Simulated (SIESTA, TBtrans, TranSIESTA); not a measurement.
# Green-function transport: Ge chain with one bond drawn out by 2.0 Å, part 2 of 4

How does Ge chain with one bond drawn out by 2.0 Å carry current as the voltage rises? The current runs along the third cell vector; the first and last atoms are layers of the leads.

SIESTA 5.4.2, TranSIESTA 5.4.2 and TBtrans 5.4.2; PBE, numerical atomic orbitals (SZP), PseudoDojo norm-conserving files converted to PSML; Green functions with half-infinite leads (the session's first sound run).

So far. Step 2 (The electrode): SIESTA lists orbital radii in bohr. The longest on the lead's atoms, 7.00 bohr, is 3.70 Å, so two such orbitals overlap up to 7.40 Å; the nearest atoms of layers two apart are 11.75 Å apart. The projectors of the pseudopotentials let the Hamiltonian reach a little farther than the overlap. Step 3 (Self-consistent junction, 0 V, case first run): The open region is not held to a fixed charge; it ends 0.024 electron under neutrality, which is small.

**4. Transmission at zero bias, case first run**

This step: PBE, numerical atomic orbitals (SZP), PseudoDojo norm-conserving files converted to PSML; open system by non-equilibrium Green functions (TBtrans 5.4.2).

T(E) comes from the Green function of the saved Hamiltonian with both leads attached, energy by energy.

TBT.fdf reads:

```
TS.Voltage 0 eV
%block TBT.k
  1 0 0 0.0
  0 1 0 0.0
  0 0 1 0.0
%endblock TBT.k
%block TBT.Contour.line
  from -2.0125 eV to 2.0125 eV
  delta 0.025 eV
  method mid-rule
%endblock TBT.Contour.line
TBT.T.Bulk true
TBT.DOS.Gf true
TBT.T.Eig 3
TBT.Elecs.Eta 0.0001 eV
TBT.DOS.A true
TBT.Current.Orb true
%include DEV.fdf
```

The run is started by

```bash
> OMP_NUM_THREADS=1 mpirun -n 2 tbtrans TBT.fdf > main.tbt0.out
```

Output:

```text
[set-up: chosen lines alone; mixer, timer, moment and ruler lines and repeats of a warning are left out throughout]
                           *  WELCOME TO TBtrans  *
reinit: Reading from file TBT.fdf
reinit: System Label: DEV
tbt: Number of transport k-points = 1
tbt: Electronic temperature (reference)             =  300.0000 K
tbt: No applied bias
tbt:           >> Electrodes <<
tbt: >> Left
tbt:   Chemical shift                               =    0.000000 eV
tbt:   Electronic temperature                       =  300.000000 K
tbt:   Electrode self-energy imaginary Eta          =  0.1000E-03 eV
tbt: >> Right
tbt:   Chemical shift                               =    0.000000 eV
tbt:   Electronic temperature                       =  300.000000 K
tbt:   Electrode self-energy imaginary Eta          =  0.1000E-03 eV
ts:              >> TBtrans contour <<
 Left principal cell is perfect!
 Right principal cell is perfect!
Region (4): [A]-device
  [ 5 -- 8 ]
  [ 1 -- 4 ]
  [ 5 -- 7 ]
  [ 9 -- 12 ]
  [ 6 -- 8 ]
Region (3): [TRI] device region
tbt: [memory] sum of electrode and sparse: 679.695 kB
tbt: Estimated file size of DEV.TBT.nc: 1.590 MB
[...]
Currents (ensure entire Fermi function window):
Left -> Right, V [V] / I [A]:  0.00000     V /  0.00000     A
Left -> Right, V [V] / P [W]:  0.00000     V /  0.00000     W
```

Wall time 3.2 s (2 MPI ranks of Arm Neoverse V1, shared host); peak memory 0.18 GiB.

This step gave:

```yaml
transmission_at_the_fermi_level: 0.1212
open_channels_of_the_lead: 2.999
conductance: 0.1212 G₀
thermopower: -1.885 μV/K
```

One spin. Transmission against energy, zero at the Fermi level:

| energy (eV) | transmission |
| --- | --- |
| -2.000 | 0.0383 |
| -1.800 | 0.0418 |
| -1.600 | 0.0457 |
| -1.400 | 0.0498 |
| -1.200 | 0.0543 |
| -1.000 | 0.0612 |
| -0.800 | 0.0719 |
| -0.600 | 0.0865 |
| -0.400 | 0.102 |
| -0.200 | 0.114 |
| 0.000 | 0.121 |
| 0.200 | 0.127 |
| 0.400 | 0.132 |
| 0.600 | 0.138 |
| 0.800 | 0.144 |
| 1.000 | 0.152 |
| 1.200 | 0.160 |
| 1.400 | 0.170 |
| 1.600 | 0.180 |
| 1.800 | 0.191 |
| 2.000 | 0.203 |

Mulliken DOS an atom, one spin over height of the atomic layer and energy from the Fermi level.

Ten even steps from '0' (0.047 states/eV) to '9' (0.951 states/eV), each cell a mean:
```
2332
2332
1441
1441
0440
0550
0550
0660
0660
1771
2882
4884
7997
9889
9779
8558
5225
0000
0000
0000
0000
0000
```
Columns: height of the atomic layer (Å) from 10.6 to 19.6 (not evenly spaced); rows upwards: energy from the Fermi level (eV) from -2 to 2.

One spin. The open channels of the lead by energy, zero at the Fermi level:

| energy (eV) | open channels of the lead |
| --- | --- |
| -2.000 | 1.000 |
| -1.900 | 1.000 |
| -1.800 | 1.000 |
| -1.700 | 1.000 |
| -1.600 | 1.000 |
| -1.500 | 1.000 |
| -1.400 | 1.000 |
| -1.300 | 1.000 |
| -1.200 | 1.000 |
| -1.100 | 3.00 |
| -1.000 | 3.00 |
| -0.900 | 3.00 |
| -0.800 | 3.00 |
| -0.700 | 3.00 |
| -0.600 | 3.00 |
| -0.500 | 3.00 |
| -0.400 | 3.00 |
| -0.300 | 3.00 |
| -0.200 | 3.00 |
| -0.100 | 3.00 |
| 0.000 | 3.00 |
| 0.100 | 3.00 |
| 0.200 | 3.00 |
| 0.300 | 3.00 |
| 0.400 | 3.00 |
| 0.500 | 3.00 |
| 0.600 | 3.00 |
| 0.700 | 3.00 |
| 0.800 | 3.00 |
| 0.900 | 3.00 |
| 1.000 | 3.00 |
| 1.100 | 3.00 |
| 1.200 | 3.00 |
| 1.300 | 3.00 |
| 1.400 | 3.00 |
| 1.500 | 3.00 |
| 1.600 | 3.00 |
| 1.700 | 3.00 |
| 1.800 | 3.00 |
| 1.900 | 3.00 |
| 2.000 | 3.00 |

One spin; device region. The density of states, device by energy, zero at the Fermi level; read off at these points:

energy (eV), density of states, device (states/eV) and a bar:
```
     -2.0       0.28 
     -1.9       0.28 
     -1.8       0.28 
     -1.7       0.28 
     -1.6       0.28 
     -1.5       0.28 
     -1.4       0.28 
     -1.3       0.28 
     -1.2       0.28 
     -1.1       1.09 ########
     -1.0       1.80 ##############
     -0.9       2.37 ####################
     -0.8       2.84 ########################
     -0.7       3.19 ###########################
     -0.6       3.41 #############################
     -0.5       3.47 ##############################
     -0.4       3.39 #############################
     -0.3       3.21 ############################
     -0.2       2.96 #########################
     -0.1       2.69 #######################
      0.0       2.43 ####################
      0.1       2.18 ##################
      0.2       1.96 ################
      0.3       1.78 ##############
      0.4       1.62 #############
      0.5       1.50 ###########
      0.6       1.40 ###########
      0.7       1.32 ##########
      0.8       1.26 #########
      0.9       1.22 #########
      1.0       1.19 #########
      1.1       1.18 ########
      1.2       1.18 ########
      1.3       1.18 ########
      1.4       1.19 #########
      1.5       1.21 #########
      1.6       1.24 #########
      1.7       1.27 #########
      1.8       1.31 ##########
      1.9       1.34 ##########
      2.0       1.39 ##########
```

Table of eigenchannel transmission by energy, zero at the Fermi level:

| energy (eV) | channel 1 | channel 2 = channel 3 |
| --- | --- | --- |
| -2.000 | 0.0383 | 4.3e-12 |
| -1.900 | 0.0400 | 4.3e-12 |
| -1.800 | 0.0418 | 4.2e-12 |
| -1.700 | 0.0437 | 4.1e-12 |
| -1.600 | 0.0457 | 3.9e-12 |
| -1.500 | 0.0477 | 3.6e-12 |
| -1.400 | 0.0498 | 3.1e-12 |
| -1.300 | 0.0520 | 2.5e-12 |
| -1.200 | 0.0543 | 2.6e-11 |
| -1.100 | 0.0566 | 2.9e-4 |
| -1.000 | 0.0590 | 0.00109 |
| -0.900 | 0.0615 | 0.00228 |
| -0.800 | 0.0640 | 0.00395 |
| -0.700 | 0.0666 | 0.00610 |
| -0.600 | 0.0693 | 0.00861 |
| -0.500 | 0.0721 | 0.0112 |
| -0.400 | 0.0749 | 0.0135 |
| -0.300 | 0.0778 | 0.0153 |
| -0.200 | 0.0807 | 0.0165 |
| -0.100 | 0.0838 | 0.0170 |
| 0.000 | 0.0869 | 0.0172 |
| 0.100 | 0.0900 | 0.0170 |
| 0.200 | 0.0932 | 0.0167 |
| 0.300 | 0.0965 | 0.0164 |
| 0.400 | 0.0999 | 0.0160 |
| 0.500 | 0.103 | 0.0157 |
| 0.600 | 0.107 | 0.0155 |
| 0.700 | 0.110 | 0.0153 |
| 0.800 | 0.114 | 0.0153 |
| 0.900 | 0.117 | 0.0153 |
| 1.000 | 0.121 | 0.0154 |
| 1.100 | 0.125 | 0.0156 |
| 1.200 | 0.128 | 0.0159 |
| 1.300 | 0.132 | 0.0163 |
| 1.400 | 0.136 | 0.0168 |
| 1.500 | 0.140 | 0.0173 |
| 1.600 | 0.144 | 0.0180 |
| 1.700 | 0.148 | 0.0187 |
| 1.800 | 0.152 | 0.0195 |
| 1.900 | 0.156 | 0.0204 |
| 2.000 | 0.160 | 0.0214 |

The conductance is 0.121 G0. The largest eigenchannels at the Fermi level pass 0.087, 0.017 and 0.017. The thermopower is negative, since T(E) rises through the Fermi level. By hand: With G0 = 2e²/h = 77.48 µS, G = 0.121 × 77.48 µS = 9.39 µS, a resistance of 107 kΩ. Mott's formula S = −(π²k²T/3e) d ln T/dE has the factor 7.33 µV/K × eV at 300 K; T(−0.05 eV) = 0.1196 and T(+0.05 eV) = 0.1227 give a slope of 0.254 per eV and S ≈ -1.86 µV/K, against -1.88 from the full integral. The shot noise follows from the channels: F = ΣT(1 − T)/ΣT = 0.113 / 0.121 = 0.93.

**5. The open system under bias, bias 0.2 V**

This step: PBE, numerical atomic orbitals (SZP), PseudoDojo norm-conserving files converted to PSML; open system by non-equilibrium Green functions (TranSIESTA 5.4.2).

The lower lead's level is set to +0.1 eV and the upper one's to -0.1 eV. The run starts from the density of the voltage before, since a large jump in bias often fails to converge.

DEV.fdf reads:

```
SystemLabel DEV
NumberOfAtoms 12
NumberOfSpecies 1
%block ChemicalSpeciesLabel
  1 32 Ge
%endblock ChemicalSpeciesLabel
LatticeConstant 1.0 Ang
%block LatticeVectors
  9.000000 0.000000 0.000000
  0.000000 9.000000 0.000000
  0.000000 0.000000 30.200000
%endblock LatticeVectors
AtomicCoordinatesFormat Ang
%block AtomicCoordinatesAndAtomicSpecies
  4.500000 4.500000 1.175000 1
  4.500000 4.500000 3.525000 1
  4.500000 4.500000 5.875000 1
  4.500000 4.500000 8.225000 1
  4.500000 4.500000 10.575000 1
  4.500000 4.500000 12.925000 1
  4.500000 4.500000 17.275000 1
  4.500000 4.500000 19.625000 1
  4.500000 4.500000 21.975000 1
  4.500000 4.500000 24.325000 1
  4.500000 4.500000 26.675000 1
  4.500000 4.500000 29.025000 1
%endblock AtomicCoordinatesAndAtomicSpecies
XC.Functional GGA
XC.Authors PBE
PAO.BasisSize SZP
PAO.EnergyShift 0.01 Ry
PAO.SplitNorm 0.15
Mesh.Cutoff 250 Ry
ElectronicTemperature 300 K
Spin non-polarized
MaxSCFIterations 120
SCF.MustConverge true
SCF.DM.Tolerance 0.002
SCF.H.Tolerance 0.03 eV
TS.SCF.DM.Tolerance 0.0001
TS.SCF.H.Tolerance 3.675e-04 Ry
SCF.Mixer.Method Pulay
SCF.Mixer.Weight 0.1
SCF.Mixer.History 4
WriteMullikenPop 1
%block kgrid.MonkhorstPack
  1 0 0 0.0
  0 1 0 0.0
  0 0 5 0.0
%endblock kgrid.MonkhorstPack
%block TS.Elecs
  Left
  Right
%endblock TS.Elecs
%block TS.Elec.Left
  HS ELEC.TSHS
  DM-init bulk
  chemical-potential Left
  semi-inf-direction -A3
  electrode-position 1
  bulk true
  Eta 0.0001 eV
  Out-of-core true
  tbt.Out-of-core false
%endblock TS.Elec.Left
%block TS.Elec.Right
  HS ELEC.TSHS
  DM-init bulk
  chemical-potential Right
  semi-inf-direction +A3
  electrode-position end -1
  bulk true
  Eta 0.0001 eV
  Out-of-core true
  tbt.Out-of-core false
%endblock TS.Elec.Right
%block TS.ChemPots
  Left
  Right
%endblock TS.ChemPots
%block TS.ChemPot.Left
  mu V/2
  contour.eq
    begin
      C-Left
      T-Left
    end
%endblock TS.ChemPot.Left
%block TS.Contour.C-Left
  part circle
  from -50.0 eV + V/2 to -10 kT + V/2
  points 25
  method g-legendre
%endblock TS.Contour.C-Left
%block TS.Contour.T-Left
  part tail
  from prev to inf
  points 10
  method g-fermi
%endblock TS.Contour.T-Left
%block TS.ChemPot.Right
  mu -V/2
  contour.eq
    begin
      C-Right
      T-Right
    end
%endblock TS.ChemPot.Right
%block TS.Contour.C-Right
  part circle
  from -50.0 eV - V/2 to -10 kT - V/2
  points 25
  method g-legendre
%endblock TS.Contour.C-Right
%block TS.Contour.T-Right
  part tail
  from prev to inf
  points 10
  method g-fermi
%endblock TS.Contour.T-Right
TS.Elecs.Neglect.Principal true
TS.Contours.Eq.Pole 2.5 eV
%block TS.Contours.nEq
  neq
%endblock TS.Contours.nEq
%block TS.Contour.nEq.neq
  part line
  from -|V|/2 - 5 kT to |V|/2 + 5 kT
  delta 0.02 eV
  method mid-rule
%endblock TS.Contour.nEq.neq
SaveElectrostaticPotential true
DM.UseSaveDM true
SolutionMethod transiesta
TS.Voltage 0.2 eV
TS.SCF.dQ.Converge false
TS.Contours.nEq.Eta 0.005 eV
```

The run is started by

```bash
> OMP_NUM_THREADS=1 mpirun -n 2 siesta DEV.fdf > main.scf0.2.out
```

Output:

```text
[set-up: chosen lines alone; mixer, timer, moment and ruler lines and repeats of a warning are left out throughout]
                           *  WELCOME TO SIESTA  *
reinit: Reading from file DEV.fdf
reinit: System Label: DEV
Semicore shell(s) with 10 electrons included in the valence for Ge
# WARNING: This information might be incomplete!
siesta: System type = chain
initatomlists: Number of atoms, orbitals, and projectors:     12   168   216
redata: Spin configuration                          = none
redata: Mesh Cutoff                                 =   250.0000 Ry
redata: Max. number of SCF Iter                     =      120
Total number of electrons:   168.000000
siesta: k-grid: Number of k-points = 3
ts: Voltage                                         =    0.2000 Volts
ts: Electronic temperature                          =  300.000000 K
ts: Solution method                                 =    BTD
ts:           >> Electrodes <<
ts: >> Left
ts:   Semi-infinite direction for electrode         = negative wrt. E3
ts:   Chemical shift                                =    0.100000 eV
ts:   Electronic temperature                        =  300.000000 K
ts:   Bulk H, S in electrode region                 =    T
ts: >> Right
ts:   Semi-infinite direction for electrode         = positive wrt. E3
ts:   Chemical shift                                =   -0.100000 eV
ts:   Electronic temperature                        =  300.000000 K
ts:   Bulk H, S in electrode region                 =    T
ts:            >> Residual contour <<
ts:    Number of poles                              =   16
ts:    Number of poles                              =   16
ts:          >> Equilibrium contour <<
ts:         >> non-Equilibrium contour <<
 Left principal cell is perfect!
 Right principal cell is perfect!
Attempting to read DM, EDM from TSDE file... Succeeded...
                     *  WELCOME TO TRANSIESTA  *
InitMesh: MESH = 90 x 90 x 288 = 2332800
InitMesh: Mesh cutoff (required, used) =   250.000   251.347 Ry
[...]
transiesta: Charge distribution, target =    168.00000
Total charge                  [Q]  :    167.97529
Device                        [D]  :     55.13528
Left                          [E1] :    55.20178
Left                 / device [C1] :     0.81911
Right                         [E2] :    55.20178
Right                / device [C2] :     0.81911
Other                         [O]  :      0.79822
Excess charge                [dQ]  : -2.47081E-02
ts-q:         D        E1        C1        E2        C2         dQ
ts-q:    55.126    55.202     0.820    55.202     0.816 -0.357E-01
[...]
iscf     Eharris(eV)        E_KS(eV)     FreeEng(eV)     dDmax    Ef(eV) dHmax(eV)
ts-scf:    1   -33462.123041   -33462.768566   -33462.768566  0.056222 -4.938379  1.725132
ts-q:    55.165    55.202     0.809    55.202     0.828  0.345E-02
ts-scf:    2   -33462.556522   -33463.094574   -33463.094574  0.085043 -4.938379  1.813790
ts-q:    55.135    55.202     0.820    55.202     0.819 -0.239E-01
ts-scf:    3   -33462.961660   -33463.126457   -33463.126457  0.035209 -4.938379  0.090114
ts-q:    55.143    55.202     0.821    55.202     0.817 -0.170E-01
ts-scf:    4   -33463.182363   -33463.154268   -33463.154268  0.001891 -4.938379  0.060936
ts-q:    55.135    55.202     0.821    55.202     0.817 -0.258E-01
ts-scf:    5   -33463.060027   -33463.107970   -33463.107970  0.001180 -4.938379  0.018750
ts-q:    55.136    55.202     0.821    55.202     0.817 -0.242E-01
ts-scf:    6   -33463.125449   -33463.116581   -33463.116581  0.000391 -4.938379  0.010170
ts-q:    55.136    55.202     0.820    55.202     0.818 -0.241E-01
ts-scf:    7   -33463.121058   -33463.118802   -33463.118802  0.000419 -4.938379  0.001952
ts-q:    55.136    55.202     0.820    55.202     0.818 -0.241E-01
ts-scf:    8   -33463.119517   -33463.119152   -33463.119152  0.000043 -4.938379  0.001761
SCF Convergence by DM+H criterion
max |DM_out - DM_in|         :     0.0000434525
max |H_out - H_in|      (eV) :     0.0017610645
     Q(TS) - Q(dev)          :    -0.0240586390
SCF cycle converged after 8 iterations
[...]
siesta: E_KS(eV) =           -29125.9644
[...]
Max    0.890577    constrained
[...]
Max    0.890577    constrained
[...]
transiesta: Charge distribution, target =    168.00000
Total charge                  [Q]  :    167.97594
Device                        [D]  :     55.13603
Left                          [E1] :    55.20178
Left                 / device [C1] :     0.82008
Right                         [E2] :    55.20178
Right                / device [C2] :     0.81805
Other                         [O]  :      0.79822
Excess charge                [dQ]  : -2.40586E-02
[...]
siesta: Final energy (eV):
siesta:  Band Struct. =   -3943.426838
siesta:       Kinetic =   21988.841327
siesta:       Hartree =   21782.912567
siesta:         Edftu =       0.000000
siesta:       Eso     =       0.000000
siesta:    Ext. field =       0.000000
siesta:         Exch. =   -6743.853001
siesta:         Corr. =    -367.098475
siesta:     Bulk bias =       0.000000
siesta:   Exch.-corr. =   -7110.951476
siesta:  Ion-electron =  -64769.225358
siesta:       Ion-ion =   -1017.541433
siesta:       Ekinion =       0.000000
siesta: D3 dispersion =       0.000000
siesta:         Total =  -29125.964372
ts:         E-dN  =       0.005360
ts:     Band Stru =   -1313.955078
ts:       Kinetic =    7334.443137
ts:      Ion-elec =  -54451.981948
ts:         Total =  -33463.119152
siesta:         Fermi =      -4.938379
siesta: Atomic forces (eV/Ang):
siesta:      1    0.000000    0.000000   -0.054152
siesta:      2   -0.000000   -0.000000    0.008551
siesta:      3    0.000000   -0.000000   -0.036538
siesta:      4   -0.000000    0.000000    0.626581
siesta:      5    0.000000    0.000000    0.166659
siesta:      6   -0.000000   -0.000000    0.822597
siesta:      7   -0.000000   -0.000000   -0.890577
siesta:      8   -0.000000   -0.000000   -0.113037
siesta:      9    0.000000    0.000000   -0.518639
siesta:     10   -0.000000    0.000000    0.030663
siesta:     11    0.000000    0.000000   -0.004868
siesta:     12   -0.000000   -0.000000   -0.064577
siesta: ----------------------------------------
siesta:    Tot    0.000000   -0.000000   -0.027336
[...]
WARNING: BASIS_ENTHALPY and BASIS_HARRIS_ENTHALPY files are deprecated. They will be removed in future releases.
[...]
Mulliken Atomic Populations:
Atom #   charge [q] valence [e]  Species
     1    -0.000000   14.000000  Ge
     2    -0.000000   14.000000  Ge
     3     0.001178   13.998822  Ge
     4    -0.012111   14.012111  Ge
     5    -0.050861   14.050861  Ge
     6     0.059971   13.940029  Ge
     7     0.079550   13.920450  Ge
     8    -0.043753   14.043753  Ge
     9    -0.011241   14.011241  Ge
    10     0.001326   13.998674  Ge
    11    -0.000000   14.000000  Ge
    12     0.000000   14.000000  Ge
--------------------
 Total     0.024059
[...]
dhscf: Vacuum level (max, mean) =    0.172237   -0.070474 eV
[...]
Job completed
Job completed
```

Elapsed: 17 s, on 2 MPI ranks; peak memory 0.66 GiB.

This step gave:

* excess charge of the open region: -0.0241 e

Electrostatic, mean over the points within 1.5 Å of the atoms' projections. Table of potential energy less that at 0 V, bias 0.2 V by z:

| z (Å) | potential energy less that at 0 V, bias 0.2 V (eV) |
| --- | --- |
| 0 | 0.1000 |
| 1 | 0.0984 |
| 2 | 0.0968 |
| 3 | 0.0953 |
| 4 | 0.0938 |
| 5 | 0.0926 |
| 6 | 0.0919 |
| 7 | 0.0925 |
| 8 | 0.0946 |
| 9 | 0.0955 |
| 10 | 0.0979 |
| 11 | 0.0978 |
| 12 | 0.108 |
| 13 | 0.113 |
| 14 | 0.0785 |
| 15 | 0.00762 |
| 16 | -0.0654 |
| 17 | -0.110 |
| 18 | -0.109 |
| 19 | -0.0987 |
| 20 | -0.0978 |
| 21 | -0.0957 |
| 22 | -0.0950 |
| 23 | -0.0931 |
| 24 | -0.0923 |
| 25 | -0.0929 |
| 26 | -0.0941 |
| 27 | -0.0956 |
| 28 | -0.0971 |
| 29 | -0.0987 |
| 30 | -0.100 |

The open region is not held to a fixed charge; it ends 0.024 electron under neutrality, which is small.

(Part 2 of 4 ends here.)

[Logs are printed without paths, hosts, clocks, repeated set-up lines and the standing remarks that a program may print on its own settings, such as how far it seeks lower states.]

[Hosts, paths, dates, database ids (printed as entryN), source tags and the programs' standing remarks are cut or masked in the printed files.]

[The hand estimate by Mott's formula is printed only where it lies within 25 % of the full integral.]
